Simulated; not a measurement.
**Quasiparticle gap of Sb (honeycomb multilayer)**

How far does one-shot GW move the PBE gap of Sb (honeycomb multilayer)?

Program: an electronic-structure code. Level of theory: PBE, then G0W0 on it, plane waves, PAW. Results are calculated unless marked as measured.

Report form: the programs' logs are mostly left out.

### Step 1. Set-up

The cell holds 6 atoms: 6 Sb. Its edges and angles: a = 4.079 Å, b = 4.079 Å, c = 49.100 Å, α = 90.0°, β = 90.0°, γ = 120.0°. Regions: layer 1 (Sb-hc), 2 atoms (2 Sb); layer 2 (Sb-hc), 2 atoms (2 Sb); layer 3 (Sb-hc), 2 atoms (2 Sb). Vacuum lies along c.

The structure was relaxed with PBE-D3(BJ). The runs that relaxed it are not among those shown. Spin-orbit coupling is left out unless a step names it. The Coulomb interaction is cut off across the vacuum.

### Step 2. Bands along the symmetry lines

Levels along a band path, at the cheap level, show where the edges lie and whether the meshes to come will hold them.

This step: DFT, PBE, plane waves, PAW; PAW set soft_1.

input.yaml

```yaml
crystal:
  lattice:
    - [4.0788633379, 0.0, 0.0]
    - [-2.0394316689, 3.5323992692, 0.0]
    - [0.0, 0.0, 49.1]
  atoms:
    - { symbol: Sb, position: [0.3333333333, 0.6666666667, 0.4016049254] }
    - { symbol: Sb, position: [0.6666666667, 0.3333333333, 0.3681037913] }
    - { symbol: Sb, position: [0.6666666667, 0.3333333333, 0.5167586587] }
    - { symbol: Sb, position: [0.3333333333, 0.6666666667, 0.4832413413] }
    - { symbol: Sb, position: [0.3333333333, 0.6666666667, 0.6318962087] }
    - { symbol: Sb, position: [0.6666666667, 0.3333333333, 0.5983950746] }
  periodic: [true, true, false]
kpoints:
  mp_grid: { grid: [6, 6, 1] }
  band_path:
    path:
      - [0, 0, 0]
      - [0.5, 0, 0]
      - [0.3333333333333, 0.3333333333333, 0]
      - [0, 0, 0]
    npoints: 10
hamiltonian:
  xc: pbe
  pseudopotentials: { kind: paw, paw: { folder: soft_1 } }
scf:
  occupations: { method: fermi_dirac, width: 0.02 }
  n_extra_bands: 6
output:
  eigenvalues: true
  write_density: true
  write_potential: true
  elf: true
  volumetric_format: npy
```

Command:

```bash
dft run input.yaml --threads 4 --pin off --max-ram 17510MiB --backend cpu --events-out ev --progress --plain --runs-dir out
```

It took 11 s on 4 threads of Arm Neoverse V1, shared host; peak memory 1.3 GiB.

Numbers from this step:

```yaml
filled_bands: 45
gap: 0.6611 eV
valence_top_at: k = (0.067, 0.067, 0.000)
conduction_bottom_at: k = (0.000, 0.333, 0.000)
least_direct_gap: 1.100 eV
cell_height: 49.10 Å
thickness_between_outer_atoms: 12.95 Å
ionisation_potential_top_face: 4.583 eV
electron_affinity_top_face: 3.922 eV
```

The gap is indirect, with the least direct gap 0.44 eV higher.

Electronic bands along the path, in eV, zero at the top of the highest nominally filled band:

```csv
point,band 42,band 43,band 44,band 45,band 46,band 47,band 48,band 49
Γ,-0.17,-0.13,-0.13,-0.08,1.31,1.66,1.88,2.53
halfway,-1.15,-1.11,-0.82,-0.23,0.87,1.17,1.51,2.99
M,-1.78,-1.77,-1.74,-1.42,1.15,1.40,1.58,1.69
halfway,-2.20,-2.09,-1.73,-1.41,1.32,1.74,2.14,2.35
K,-2.09,-2.09,-1.72,-1.72,0.85,1.17,1.51,2.73
halfway,-2.04,-1.37,-0.79,-0.23,1.61,1.97,2.32,2.40
Γ,-0.17,-0.13,-0.13,-0.08,1.31,1.66,1.88,2.53
```

Valence density in the ca plane at fractional y = 0.333, with atoms of Sb within 0.2 Å of it. It is the smooth field of the valence electrons, not physical close to the nuclei.

Values in units of 1e0 e/Å³, 6 rows by 16 columns, each cell a mean:
```
0.1 0.0 0.0 0.1 0.3 1.0 0.2 0.0 0.2 1.0 0.3 0.1 0.0 0.0 0.0 0.0
0.0 0.0 0.0 0.1 0.8 8.7 1.0 0.1 0.8 8.6 1.1 0.1 0.0 0.0 0.0 0.0
0.0 0.0 0.0 0.1 0.6 5.9 0.8 0.1 0.6 5.9 0.8 0.1 0.0 0.0 0.0 0.0
0.1 0.0 0.0 0.1 0.3 0.4 0.2 0.0 0.1 0.4 0.3 0.1 0.0 0.0 0.0 0.0
0.2 0.0 0.1 0.2 0.2 0.1 0.0 0.0 0.0 0.1 0.2 0.2 0.1 0.0 0.0 0.0
0.1 0.0 0.0 0.2 0.2 0.1 0.0 0.0 0.0 0.1 0.2 0.2 0.1 0.0 0.0 0.0
```
Columns run along c (16.0 Å, from fractional 0.41 to 0.73 of the cell), rows up along a (4.1 Å). Atoms in or near the plane, at fractional coordinates: Sb at (0.52, 0.67), Sb at (0.60, 0.67).

Electrostatic potential energy in the ca plane at fractional y = 0.333, with atoms of Sb within 0.2 Å of it. With pseudopotentials it is smooth inside the atoms' cores, unlike the true potential.

Ten even steps from '0' (-44 eV) to '9' (0 eV), each cell a mean:
```
99999999999987667899999986678899999999999999
99999999999874112689999741126899999999999999
99999999999851000389998610003799999999999999
99999999999840000279998500002799999999999999
99999999999851000489998610003799999999999999
99999999999874223789999852136899999999999999
99999999999888777899999987778889999999999999
89999999988889999999999999998888899999999999
88999999887889999999999999998878899999999999
88999999887889999999999999998878899999999999
89999999988888889999999999888888999999999999
```
Columns run along c (16.0 Å, from fractional 0.41 to 0.73 of the cell; values clipped at the 3rd and 97th percentile), rows up along a (4.1 Å). Atoms in or near the plane, at fractional coordinates: Sb at (0.52, 0.67), Sb at (0.60, 0.67).

### Step 3. The quasiparticle correction

G0W0 replaces the xc potential by the self-energy, built once from these orbitals. Only a window of levels is corrected, while the sums run over the empty bands that the input names. This step takes PAW set soft_1 files.

This step: G0W0 on PBE, plane waves, PAW; PAW set soft_1.

input.yaml, the sections that differ from step 2:

```yaml
kpoints:
  mp_grid: { grid: [3, 3, 1] }
scf:
  occupations: { method: fixed }
  convergence: { dr2_threshold: 1.0e-10 }
gw:
  n_empty_bands: 841
  ecut_chi: 65.0
  qp_bands: [v2, c2]
  qp_kpoints: band_edges
  screening: { model: contour_deformation }
# crystal, hamiltonian: as in step 2
# output: removed
```

Wall time 3.9 min (4 threads); peak memory 6.6 GiB; 15 min of CPU time.

Numbers from this step:

```
bands summed                                 : 886
plane waves in the screening matrix          : 875
q-points in the mesh                         : 9
G0W0 gap on the mesh                         : 0.6040 eV
k of the valence top                         : 0, 0, 0
k of the conduction bottom                   : 0, 0.3333, 0
starting gap on the mesh                     : 0.7536 eV
Z at the valence top                         : 0.7319
Z at the conduction bottom                   : 0.7401
least direct G0W0 gap on the computed points : 1.349 eV
```

The gap on the mesh goes from 0.75 eV to 0.60 eV, a correction of −0.15 eV. Between the two edge states, bare exchange in place of the xc potential would open the gap by 3.52 eV, and correlation takes back 3.66 eV. The start differs from the 0.66 eV found before because this mesh misses an edge.

Limits: finite bands, cutoff and mesh; coarse mesh for a sheet; no spin-orbit coupling. v1 is the top filled band, c1 the lowest empty one. The levels before and after the correction (eV, zero at the valence-band top of each column):

```csv
,conduction bottom,valence top
Kohn-Sham,0.75,0.00
G0W0,0.60,0.00
```

```csv
,level,occupation,energy (eV)
Kohn-Sham,Γ v2,2,-0.018
Kohn-Sham,Γ v1,2,0.000
Kohn-Sham,Γ c1,0,1.399
Kohn-Sham,Γ c2,0,1.764
Kohn-Sham,(0 0.333 0) v2,2,-1.033
Kohn-Sham,(0 0.333 0) v1,2,-0.594
Kohn-Sham,(0 0.333 0) c1,0,0.754
Kohn-Sham,(0 0.333 0) c2,0,1.172
G0W0,Γ v2,2,-0.290
G0W0,Γ v1,2,0.000
G0W0,Γ c1,0,1.394
G0W0,Γ c2,0,1.969
G0W0,(0 0.333 0) v2,2,-1.334
G0W0,(0 0.333 0) v1,2,-0.745
G0W0,(0 0.333 0) c1,0,0.604
G0W0,(0 0.333 0) c2,0,1.131
```

The parts of the quasiparticle energy at the two band edges (eV; QP = start + Σx + Σc − Vxc):

```csv
run,edge,start,Σx,Σc,Vxc,Z,QP
G0W0,valence top,-4.51,-12.30,0.43,-11.94,0.73,-4.44
G0W0,conduction bottom,-3.76,-7.31,-3.24,-10.47,0.74,-3.84
```

The mesh misses an edge: the PBE gap is 0.75 eV on it and 0.66 eV over path and its own mesh together. Taking the shift of −0.15 eV as rigid gives 0.51 eV for the zone.

### Step 4. What spin-orbit coupling does to the gap

Spin-orbit coupling can split or shift the edges; a non-collinear run measures by how much.

This step: DFT, PBE with spin-orbit coupling, plane waves, PAW; PAW set soft_1.

input.yaml, as its differences from that of step 3:

```diff
@@ -14,14 +14,26 @@
 kpoints:
-  mp_grid: { grid: [3, 3, 1] }
+  mp_grid: { grid: [6, 6, 1] }
+  band_path:
+    path:
+      - [0.0, 0.0, 0.0]
+      - [0.5, 0.0, 0.0]
+      - [0.3333333333, 0.3333333333, 0.0]
+      - [0.0666666667, 0.0666666667, 0.0]
+      - [0.0, 0.3333333333, 0.0]
+      - [0.25, 0.0, 0.0]
+    npoints: 1
 hamiltonian:
   xc: pbe
-  pseudopotentials: { kind: paw, paw: { folder: soft_1 } }
+  pseudopotentials: { kind: paw_fr, paw: { folder: soft_1 } }
 scf:
-  occupations: { method: fixed }
-  convergence: { dr2_threshold: 1.0e-10 }
-gw:
-  n_empty_bands: 841
-  ecut_chi: 65.0
-  qp_bands: [v2, c2]
-  qp_kpoints: band_edges
-  screening: { model: contour_deformation }
+  occupations: { method: fermi_dirac, width: 0.02 }
+  n_extra_bands: 12
+magnetization:
+  noncollinear: true
+  spin_orbit: true
+output:
+  eigenvalues: true
+  write_density: true
+  write_potential: true
+  elf: true
+  volumetric_format: npy
```

It took 72 s on 4 threads; peak memory 3.7 GiB; 4.8 min of CPU time.

Numbers from this step:

```
gap                             : 0.5246 eV
valence top at                  : Γ
conduction bottom at            : k = (0.000, 0.333, 0.000)
least direct gap                : 1.062 eV
cell height                     : 49.10 Å
thickness between outer atoms   : 12.95 Å
ionisation potential (top face) : 4.441 eV
electron affinity (top face)    : 3.917 eV
```

The gap stands −0.14 eV against PBE.

With spin-orbit coupling the PBE gap goes from 0.661 eV to 0.525 eV, a change of −0.137 eV, read at the same corners and edge points and on the mesh. Added to the G0W0 gap, 0.512 eV (0.604 eV on the mesh, less 0.092 eV for edges off it), it gives 0.375 eV.

### Step 5. Summary of results

```
PBE gap                              : 0.66 eV, indirect
G0W0 gap on the mesh                 : 0.60 eV, from k = Γ to k = (0.000, 0.333, 0.000)
G0W0 gap over the zone (rigid shift) : 0.51 eV
with the spin-orbit change           : 0.38 eV
GW settings                          : 3×3×1 mesh, 841 empty bands, screening to 65 eV, PAW set soft_1 files
known limits                         : not at the basis limit; coarse mesh for a sheet
```

What this shows: G0W0 changes the gap by −0.15 eV, from 0.75 eV to 0.60 eV on the mesh: the valence edge shifts by +0.07 eV and the conduction edge by −0.08 eV on the run's own scale; in a sheet such absolute shifts are far from their band limit. Z is 0.73 and 0.74 at the edges, as usual for well-defined quasiparticles. The GW step took 3.9 min, about 21 times the 11 s of the PBE step. The run is at finite bands, cutoff and mesh; with a second rung (391 bands and 36 eV gave 0.50 eV, 886 bands and 65 eV 0.60 eV), a line in one over the bands estimates the limit at 0.69 eV on this mesh. The mesh in the plane is coarse for a sheet; gap and any exciton binding can still move on denser ones.

[Paths, hosts, dates, memory and timing lines, banners, echoed tables and standing remarks are left out of the program output.]

[Logs are printed without paths, hosts, clocks, repeated set-up lines and the standing remarks that a program may print on its own settings, such as how far it seeks lower states.]

[Runs of the session that timed out or met a known fault of the program may be left out.]

[Cells called generated may have been cut or substituted from an entry of the Crystallography Open Database or the Materials Project.]

[Hosts, paths, dates, database ids (printed as entryN), source tags and the programs' standing remarks are cut or masked in the printed files.]
